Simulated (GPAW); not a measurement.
# La3AlC (Pm-3m): the Al K absorption edge

What does one-electron theory with a core hole give for the Al K edge of La3AlC (Pm-3m)?

Calculated with GPAW 26.7.0; X-ray absorption from dipole matrix elements to empty bands, plane-wave PAW LDA, without spin-orbit coupling.

Most raw output is cut from this account.

## Step 1: Set-up

It takes space group Pm-3m (No. 221, cubic). The conventional cell has a = 5.205 Å, b = 5.205 Å, c = 5.205 Å, α = 90.00°, β = 90.00°, γ = 90.00°. Nearest to La lie 2 C at 2.60 Å and 4 Al at 3.68 Å and 8 La at 3.68 Å. Nearest to Al lie 12 La at 3.68 Å. C has 6 La at 2.60 Å nearest. Farther neighbours are not listed.

Coordinates:

```cif
data_structure
_symmetry_space_group_name_H-M 'Pm-3m'
_symmetry_Int_Tables_number 221
_cell_length_a 5.2051
_cell_length_b 5.2051
_cell_length_c 5.2051
_cell_angle_alpha 90.000
_cell_angle_beta 90.000
_cell_angle_gamma 90.000
_cell_volume 141.02
loop_
_atom_site_label
_atom_site_type_symbol
_atom_site_symmetry_multiplicity
_atom_site_Wyckoff_symbol
_atom_site_fract_x
_atom_site_fract_y
_atom_site_fract_z
_atom_site_occupancy
La1 La 3 c 0.00000 0.50000 0.50000 1
Al1 Al 1 a 0.00000 0.00000 0.00000 1
C1 C 1 b 0.50000 0.50000 0.50000 1
```

## Step 2: Ground state of the crystal

The ground state comes first: it tells whether the system has a gap, which decides how the excited electron is treated.

Input file scf.py:

```python
import numpy as np
from ase import Atoms
from ase.parallel import parprint, paropen
from gpaw import GPAW, PW, FermiDirac, Mixer, MixerDif, setup_paths
from gpaw.test import gen
setup_paths.insert(0, '.')
gen('Al', name='nch1s', xcname='LDA', corehole=(1, 0, 0), write_xml=True)
from gpaw.mpi import world
world.barrier()

atoms = Atoms('La3AlC',
    cell=[[5.205131, 0, 0],
     [0, 5.205131, 0],
     [0, 0, 5.205131]],
    scaled_positions=[[0, 0.5, 0.5],
     [0.5, 0, 0.5],
     [0.5, 0.5, 0],
     [0, 0, 0],
     [0.5, 0.5, 0.5]],
    pbc=True)
atoms.calc = calc = GPAW(legacy_gpaw=True, mode=PW(430, force_complex_dtype=True), xc='LDA', setups={3: 'nch1s'},
    kpts={'size': (5, 5, 5), 'gamma': True}, occupations=FermiDirac(0.05),
    charge=0, mixer=Mixer(0.1, 5, 50), maxiter=150,
    convergence={'density': 0.0001, 'eigenstates': 1e-6}, txt='scf.txt')
energy = atoms.get_potential_energy() + calc.get_reference_energy()
ef = calc.get_fermi_level()
out = dict(energy=energy, fermi=ef, forces=atoms.get_forces().tolist())
parprint(f'all-electron energy {energy:.4f} eV, Fermi level {ef:.4f} eV')
ev = np.array([[calc.get_eigenvalues(k, s) for k in range(len(calc.get_ibz_k_points()))] for s in range(calc.get_number_of_spins())])
out['homo'], out['lumo'], out['counts'] = ev[ev < ef].max(), ev[ev > ef].min(), sorted(set((ev < ef).sum((0, 2)).tolist()))
out['filled'] = (ev[:, 0] < ef).sum(1).tolist()
import json
with paropen('out.json', 'w') as f:
    json.dump(out, f)
```

Run with:

```
> OMP_NUM_THREADS=1 mpirun -n 4 gpaw python scf.py
```

Run time: 10 s. Hardware: 4 MPI ranks of Intel Xeon Platinum 8488C (Sapphire Rapids), shared host; peak memory 0.2 GiB.

The mesh shows no gap, so the system is treated as a metal and the core electron is put at the Fermi level (neutral cell).

## Step 3: Spectrum without a core hole, Al atom 4

Without a hole the spectrum is the empty density of states of the right symmetry on the absorber, weighted by matrix elements. It needs only the small cell and serves as the baseline. The data set with a hole of occupation 0 only carries the core orbital.

The absorber has 12 La at 3.68 Å (cuboctahedral, site symmetry m-3m).

Input file xas.py:

```python
import numpy as np
from ase import Atoms
from ase.parallel import parprint, paropen
from gpaw import GPAW, PW, FermiDirac, Mixer, MixerDif, setup_paths
from gpaw.test import gen
setup_paths.insert(0, '.')
gen('Al', name='nch1s', xcname='LDA', corehole=(1, 0, 0), write_xml=True)
from gpaw.mpi import world
world.barrier()

atoms = Atoms('La3AlC',
    cell=[[5.205131, 0, 0],
     [0, 5.205131, 0],
     [0, 0, 5.205131]],
    scaled_positions=[[0, 0.5, 0.5],
     [0.5, 0, 0.5],
     [0.5, 0.5, 0],
     [0, 0, 0],
     [0.5, 0.5, 0.5]],
    pbc=True)
atoms.calc = calc = GPAW(legacy_gpaw=True, mode=PW(430, force_complex_dtype=True), xc='LDA', setups={3: 'nch1s'},
    kpts={'size': (7, 7, 7), 'gamma': True}, occupations=FermiDirac(0.1),
    charge=0, mixer=Mixer(0.1, 5, 50), maxiter=150,
    convergence={'density': 0.0001, 'eigenstates': 1e-6}, txt='scf.txt')
energy = atoms.get_potential_energy() + calc.get_reference_energy()
ef = calc.get_fermi_level()
out = dict(energy=energy, fermi=ef, forces=atoms.get_forces().tolist())
parprint(f'all-electron energy {energy:.4f} eV, Fermi level {ef:.4f} eV')
ev = np.array([[calc.get_eigenvalues(k, s) for k in range(len(calc.get_ibz_k_points()))] for s in range(calc.get_number_of_spins())])
out['homo'], out['lumo'], out['counts'] = ev[ev < ef].max(), ev[ev > ef].min(), sorted(set((ev < ef).sum((0, 2)).tolist()))
out['filled'] = (ev[:, 0] < ef).sum(1).tolist()

from ase.units import Ha
from gpaw.xas import dipole_matrix_elements
nb = int(calc.get_number_of_electrons() / 2) + 102
top, nb = nb, nb + 8 + nb // 12
nscf = calc.fixed_density(kpts={'size': (5, 5, 5), 'gamma': True}, nbands=nb,
    convergence={'bands': top, 'eigenstates': 5e-3}, maxiter=60, txt='nscf.txt')
cell = atoms.cell.array
ops = [cell.T @ U.T @ np.linalg.inv(cell.T) for U in nscf.wfs.kd.symmetry.op_scc]
E = np.arange(-25, 34, 0.1)
fwhm = np.interp(E, [4, 25], [0.9, 3.5])
Y, X, zero, highest = 0, 0, 1e9, 1e9
for spin in range(nscf.get_number_of_spins()):
    wfs = nscf.wfs
    mine = wfs.bd.get_slice()  # this rank's bands
    A = dipole_matrix_elements(wfs.setups[3])
    eps = np.zeros((wfs.kd.nibzkpts, nb))
    d = np.zeros((3, A.shape[1], wfs.kd.nibzkpts, nb), complex)
    for kpt in wfs.kpt_u:
        if kpt.s == spin and 3 in kpt.P_ani:
            eps[kpt.k, mine] = kpt.eps_n * Ha
            d[:, :, kpt.k, mine] = (kpt.weight * wfs.nspins / 2) ** 0.5 * np.inner(A, kpt.P_ani[3])
    world.sum(eps)
    world.sum(d)
    T = np.einsum('amkn,bmkn->abkn', d, d.conj()).real
    T = sum(np.einsum('ai,ijkn,bj->abkn', R, T, R) for R in ops) / len(ops)
    empty = eps > ef
    zero, highest = min(zero, eps[empty].min()), min(highest, eps[:, top - 1].min())
    lines = [(eps, T, empty)] if spin == 0 else lines + [(eps, T, empty)]
for eps, T, empty in lines:
    f = np.einsum('aakn->akn', T).reshape(3, -1)
    x = eps.ravel() - zero
    w = np.interp(x, E, fwhm) / 2.35482
    g = np.exp(-0.5 * ((E[:, None] - x) / w) ** 2) / (w * (2 * np.pi) ** 0.5)
    Y = Y + (f * empty.ravel()) @ g.T
    X = X + (f * ~empty.ravel()) @ g.T
out.update(E=E.round(2).tolist(), xas=Y.tolist(), xes=X.tolist(), zero=zero, valid=highest - zero, nk=len(eps), nb=nb)
for i in range(0, len(E), 10):
    parprint(f'{E[i]:7.2f}', *(f'{v:10.3e}' for v in Y[:, i]))
import json
with paropen('out.json', 'w') as f:
    json.dump(out, f)
```

Run with:

```
> OMP_NUM_THREADS=1 mpirun -n 4 gpaw python xas.py
```

It took 25 s on 4 MPI ranks; peak memory 0.28 GiB.

The Al K spectrum, Al atom 4, no core hole (energy from the lowest empty level; intensity scaled to a mean of 1 over the first 20 eV):

```tsv
E (eV)	intensity
-2.0	0.00
-1.4	0.00
-0.8	0.03
-0.2	0.24
0.4	0.34
1.0	0.62
1.6	0.51
2.2	0.34
2.8	0.35
3.4	0.32
4.0	0.50
4.6	0.63
5.2	1.85
5.8	2.84
6.4	2.17
7.0	1.68
7.6	1.46
8.2	1.33
8.8	1.43
9.4	1.30
10.0	1.14
10.6	1.16
11.2	1.07
11.8	0.78
12.4	0.54
13.0	0.43
13.6	0.38
14.2	0.38
14.8	0.46
15.4	0.61
16.0	0.79
16.6	0.99
17.2	1.20
17.8	1.36
18.4	1.42
19.0	1.37
19.6	1.29
20.2	1.24
20.8	1.21
21.4	1.19
22.0	1.16
22.6	1.11
23.2	1.08
23.8	1.05
24.4	1.03
25.0	0.99
25.6	0.94
26.2	0.88
26.8	0.83
27.4	0.79
28.0	0.76
28.6	0.72
29.2	0.68
29.8	0.64
```

Main maxima below 24 eV (height): 1.2 eV (0.65), 5.8 eV (2.84), 8.9 eV (1.43) and 18.4 eV (1.42). A K edge sees empty p states on the absorber.

The same matrix elements for filled bands give the Al K emission of Al atom 4 (ground-state approximation; energy from the lowest empty level, largest value 1):

```tsv
E (eV)	emission
-24.00	0.00
-23.25	0.00
-22.50	0.00
-21.75	0.00
-21.00	0.00
-20.25	0.00
-19.50	0.00
-18.75	0.00
-18.00	0.00
-17.25	0.00
-16.50	0.00
-15.75	0.00
-15.00	0.00
-14.25	0.00
-13.50	0.00
-12.75	0.00
-12.00	0.00
-11.25	0.00
-10.50	0.00
-9.75	0.00
-9.00	0.00
-8.25	0.00
-7.50	0.00
-6.75	0.00
-6.00	0.00
-5.25	0.00
-4.50	0.00
-3.75	0.00
-3.00	0.01
-2.25	0.10
-1.50	0.42
-0.75	0.99
0.00	0.38
0.75	0.01
1.50	0.00
2.25	0.00
3.00	0.00
```

Emission maxima: -0.8 eV (1.00).

## Step 4: Supercell without a hole, the energy reference

The photon energy needs a difference of total energies, so the cell and mesh of the coming hole run are first run without a hole.

Edit scf.py of step 2 so:

```diff
@@ -10,14 +10,19 @@
 
-atoms = Atoms('La3AlC',
-    cell=[[5.205131, 0, 0],
-     [0, 5.205131, 0],
-     [0, 0, 5.205131]],
-    scaled_positions=[[0, 0.5, 0.5],
-     [0.5, 0, 0.5],
+atoms = Atoms('La6Al2C2',
+    cell=[[5.205131, 0, 5.205131],
+     [0, 5.205131, 5.205131],
+     [-5.205131, 0, 5.205131]],
+    scaled_positions=[[0, 0.5, 0],
+     [0.5, 0.5, 0.5],
+     [0.5, 0, 0],
+     [0, 0, 0.5],
+     [0, 0.5, 0.5],
      [0.5, 0.5, 0],
      [0, 0, 0],
-     [0.5, 0.5, 0.5]],
+     [0.5, 0, 0.5],
+     [0.25, 0.5, 0.75],
+     [0.75, 0.5, 0.25]],
     pbc=True)
-atoms.calc = calc = GPAW(legacy_gpaw=True, mode=PW(430, force_complex_dtype=True), xc='LDA', setups={3: 'nch1s'},
-    kpts={'size': (5, 5, 5), 'gamma': True}, occupations=FermiDirac(0.05),
+atoms.calc = calc = GPAW(legacy_gpaw=True, mode=PW(430, force_complex_dtype=True), xc='LDA', setups={6: 'nch1s'},
+    kpts={'size': (4, 4, 4), 'gamma': True}, occupations=FermiDirac(0.1),
     charge=0, mixer=Mixer(0.1, 5, 50), maxiter=150,
```

Run with:

```
> OMP_NUM_THREADS=1 mpirun -n 4 gpaw python scf.py
```

The job ended after 34 s (4 MPI ranks; peak memory 0.34 GiB; 2.2 min of CPU time).

Reference energy: -1400888.256 eV with the cores included.

## Step 5: Spectrum with XCH, Al atom 4

The holes are 7.4 Å apart. In GPAW the data set carries the hole's charge, so charge=0 means a charged cell and charge=-1 a neutral one. The excited electron is kept in the cell, where it fills the lowest empty states and screens the hole. After the field has converged, empty bands are computed with the density fixed and the dipole matrix elements are summed.

Edit xas.py of step 3 so:

```diff
@@ -6,3 +6,3 @@
 setup_paths.insert(0, '.')
-gen('Al', name='nch1s', xcname='LDA', corehole=(1, 0, 0), write_xml=True)
+gen('Al', name='fch1s', xcname='LDA', corehole=(1, 0, 1), write_xml=True)
 from gpaw.mpi import world
@@ -10,15 +10,20 @@
 
-atoms = Atoms('La3AlC',
-    cell=[[5.205131, 0, 0],
-     [0, 5.205131, 0],
-     [0, 0, 5.205131]],
-    scaled_positions=[[0, 0.5, 0.5],
-     [0.5, 0, 0.5],
+atoms = Atoms('La6Al2C2',
+    cell=[[5.205131, 0, 5.205131],
+     [0, 5.205131, 5.205131],
+     [-5.205131, 0, 5.205131]],
+    scaled_positions=[[0, 0.5, 0],
+     [0.5, 0.5, 0.5],
+     [0.5, 0, 0],
+     [0, 0, 0.5],
+     [0, 0.5, 0.5],
      [0.5, 0.5, 0],
      [0, 0, 0],
-     [0.5, 0.5, 0.5]],
+     [0.5, 0, 0.5],
+     [0.25, 0.5, 0.75],
+     [0.75, 0.5, 0.25]],
     pbc=True)
-atoms.calc = calc = GPAW(legacy_gpaw=True, mode=PW(430, force_complex_dtype=True), xc='LDA', setups={3: 'nch1s'},
-    kpts={'size': (7, 7, 7), 'gamma': True}, occupations=FermiDirac(0.1),
-    charge=0, mixer=Mixer(0.1, 5, 50), maxiter=150,
+atoms.calc = calc = GPAW(legacy_gpaw=True, mode=PW(430, force_complex_dtype=True), xc='LDA', setups={6: 'fch1s'},
+    kpts={'size': (4, 4, 4), 'gamma': True}, occupations=FermiDirac(0.1),
+    charge=-1, mixer=Mixer(0.1, 5, 50), maxiter=150,
     convergence={'density': 0.0001, 'eigenstates': 1e-6}, txt='scf.txt')
@@ -34,3 +39,3 @@
 from gpaw.xas import dipole_matrix_elements
-nb = int(calc.get_number_of_electrons() / 2) + 102
+nb = int(calc.get_number_of_electrons() / 2) + 200
 top, nb = nb, nb + 8 + nb // 12
@@ -40,3 +45,3 @@
 ops = [cell.T @ U.T @ np.linalg.inv(cell.T) for U in nscf.wfs.kd.symmetry.op_scc]
-E = np.arange(-25, 34, 0.1)
+E = np.arange(-6, 34, 0.1)
 fwhm = np.interp(E, [4, 25], [0.9, 3.5])
@@ -46,3 +51,3 @@
     mine = wfs.bd.get_slice()  # this rank's bands
-    A = dipole_matrix_elements(wfs.setups[3])
+    A = dipole_matrix_elements(wfs.setups[6])
     eps = np.zeros((wfs.kd.nibzkpts, nb))
@@ -50,5 +55,5 @@
     for kpt in wfs.kpt_u:
-        if kpt.s == spin and 3 in kpt.P_ani:
+        if kpt.s == spin and 6 in kpt.P_ani:
             eps[kpt.k, mine] = kpt.eps_n * Ha
-            d[:, :, kpt.k, mine] = (kpt.weight * wfs.nspins / 2) ** 0.5 * np.inner(A, kpt.P_ani[3])
+            d[:, :, kpt.k, mine] = (kpt.weight * wfs.nspins / 2) ** 0.5 * np.inner(A, kpt.P_ani[6])
     world.sum(eps)
```

Run with:

```
> OMP_NUM_THREADS=1 mpirun -n 4 gpaw python xas.py
```

Wall time 1.8 min (4 MPI ranks); peak memory 0.45 GiB; 7.3 min of CPU time.

The Al K spectrum, Al atom 4, excited-electron core hole (neutral cell) (energy from the lowest empty level; intensity scaled to a mean of 1 over the first 20 eV):

```tsv
E (eV)	intensity
-2.0	0.00
-1.4	0.00
-0.8	0.00
-0.2	0.03
0.4	0.25
1.0	0.56
1.6	0.48
2.2	0.56
2.8	0.66
3.4	0.83
4.0	1.31
4.6	3.08
5.2	3.77
5.8	2.14
6.4	0.92
7.0	0.64
7.6	0.83
8.2	1.08
8.8	1.04
9.4	0.86
10.0	0.81
10.6	0.81
11.2	0.68
11.8	0.48
12.4	0.36
13.0	0.32
13.6	0.35
14.2	0.45
14.8	0.64
15.4	0.86
16.0	1.07
16.6	1.22
17.2	1.30
17.8	1.28
18.4	1.22
19.0	1.13
19.6	1.07
20.2	1.04
20.8	1.01
21.4	0.98
22.0	0.95
22.6	0.91
23.2	0.86
23.8	0.81
24.4	0.76
25.0	0.72
25.6	0.67
26.2	0.63
26.8	0.60
27.4	0.57
28.0	0.55
28.6	0.54
29.2	0.55
```

Main maxima below 24 eV (height): 1.1 eV (0.57), 5.0 eV (3.90), 8.4 eV (1.10) and 17.4 eV (1.30). 

The total-energy difference is 1562.67 eV. One term is added: -13.88 eV, since the hole is spin-paired here and a spin-polarised one costs that much less in the free atom (computed apart). The photon energy is then 1548.79 eV. The tabulated edge of the element is 1559 eV. The functional leaves an error in such absolute values: in the free atom LDA prices this hole 7.2 eV below PBE (computed apart), and PBE is itself good to a few eV.

## Step 6: Spectrum with FCH, Al atom 4

The holes are 7.4 Å apart. In GPAW the data set carries the hole's charge, so charge=0 means a charged cell and charge=-1 a neutral one. The excited electron is left out and a uniform background balances the charge. After the field has converged, empty bands are computed with the density fixed and the dipole matrix elements are summed.

Changed against the first core-hole run: core hole to FCH.

Edit xas.py of step 5 so:

```diff
@@ -27,3 +27,3 @@
     kpts={'size': (4, 4, 4), 'gamma': True}, occupations=FermiDirac(0.1),
-    charge=-1, mixer=Mixer(0.1, 5, 50), maxiter=150,
+    charge=0, mixer=Mixer(0.1, 5, 50), maxiter=150,
     convergence={'density': 0.0001, 'eigenstates': 1e-6}, txt='scf.txt')
```

The job ended after 1.8 min (4 MPI ranks; peak memory 0.45 GiB).

```tsv
E (eV)	first run	this run
-2.0	0.00	0.00
-1.0	0.00	0.00
0.0	0.07	0.05
1.0	0.56	0.51
2.0	0.49	0.47
3.0	0.68	0.66
4.0	1.31	1.10
5.0	3.90	3.64
6.0	1.62	2.20
7.0	0.64	0.68
8.0	1.02	0.93
9.0	0.97	1.05
10.0	0.81	0.83
11.0	0.74	0.79
12.0	0.43	0.48
13.0	0.32	0.33
14.0	0.41	0.38
15.0	0.71	0.64
16.0	1.07	1.01
17.0	1.28	1.26
18.0	1.27	1.29
19.0	1.13	1.17
20.0	1.05	1.07
21.0	1.00	1.02
22.0	0.95	0.96
23.0	0.88	0.89
24.0	0.80	0.82
25.0	0.72	0.74
26.0	0.64	0.67
27.0	0.59	0.60
28.0	0.55	0.56
29.0	0.55	0.55
```

Against the first run the r.m.s. difference is 14 %. A shift of +0.2 eV leaves 1 %. The highest intensity below 16 eV goes from 5.0 eV (3.90) to 5.2 eV (3.88).

The photon energy of the zero moves by -0.02 eV.

## Step 7: Reference energy of the cell

The cell changes for the next run, so it gets a reference energy of its own.

Edit scf.py of step 4 so:

```diff
@@ -10,18 +10,13 @@
 
-atoms = Atoms('La6Al2C2',
-    cell=[[5.205131, 0, 5.205131],
-     [0, 5.205131, 5.205131],
-     [-5.205131, 0, 5.205131]],
-    scaled_positions=[[0, 0.5, 0],
-     [0.5, 0.5, 0.5],
-     [0.5, 0, 0],
-     [0, 0, 0.5],
-     [0, 0.5, 0.5],
+atoms = Atoms('La3AlC',
+    cell=[[5.205131, 0, 0],
+     [0, 5.205131, 0],
+     [0, 0, 5.205131]],
+    scaled_positions=[[0, 0.5, 0.5],
+     [0.5, 0, 0.5],
      [0.5, 0.5, 0],
      [0, 0, 0],
-     [0.5, 0, 0.5],
-     [0.25, 0.5, 0.75],
-     [0.75, 0.5, 0.25]],
+     [0.5, 0.5, 0.5]],
     pbc=True)
-atoms.calc = calc = GPAW(legacy_gpaw=True, mode=PW(430, force_complex_dtype=True), xc='LDA', setups={6: 'nch1s'},
+atoms.calc = calc = GPAW(legacy_gpaw=True, mode=PW(430, force_complex_dtype=True), xc='LDA', setups={3: 'nch1s'},
     kpts={'size': (4, 4, 4), 'gamma': True}, occupations=FermiDirac(0.1),
```

Run with:

```
> OMP_NUM_THREADS=1 mpirun -n 4 gpaw python scf.py
```

It took 10 s on 4 MPI ranks; peak memory 0.21 GiB.

Reference energy: -700444.161 eV with the cores included.

(Part 1 of 2 ends here.)

[Logs are printed without paths, hosts, clocks, repeated set-up lines and the standing remarks that a program may print on its own settings, such as how far it seeks lower states.]

[Hosts, paths, dates, database ids (printed as entryN), source tags and the programs' standing remarks are cut or masked in the printed files.]

[Lists of maxima count a maximum above −3 eV only where it reaches 4 % of the highest in the window and stands out from its surroundings by 2 % of it (1.5 % where it reaches 55 %); shoulders and weaker maxima are passed over, and of the rest the first, up to two pre-edge ones and the few strongest are named.]
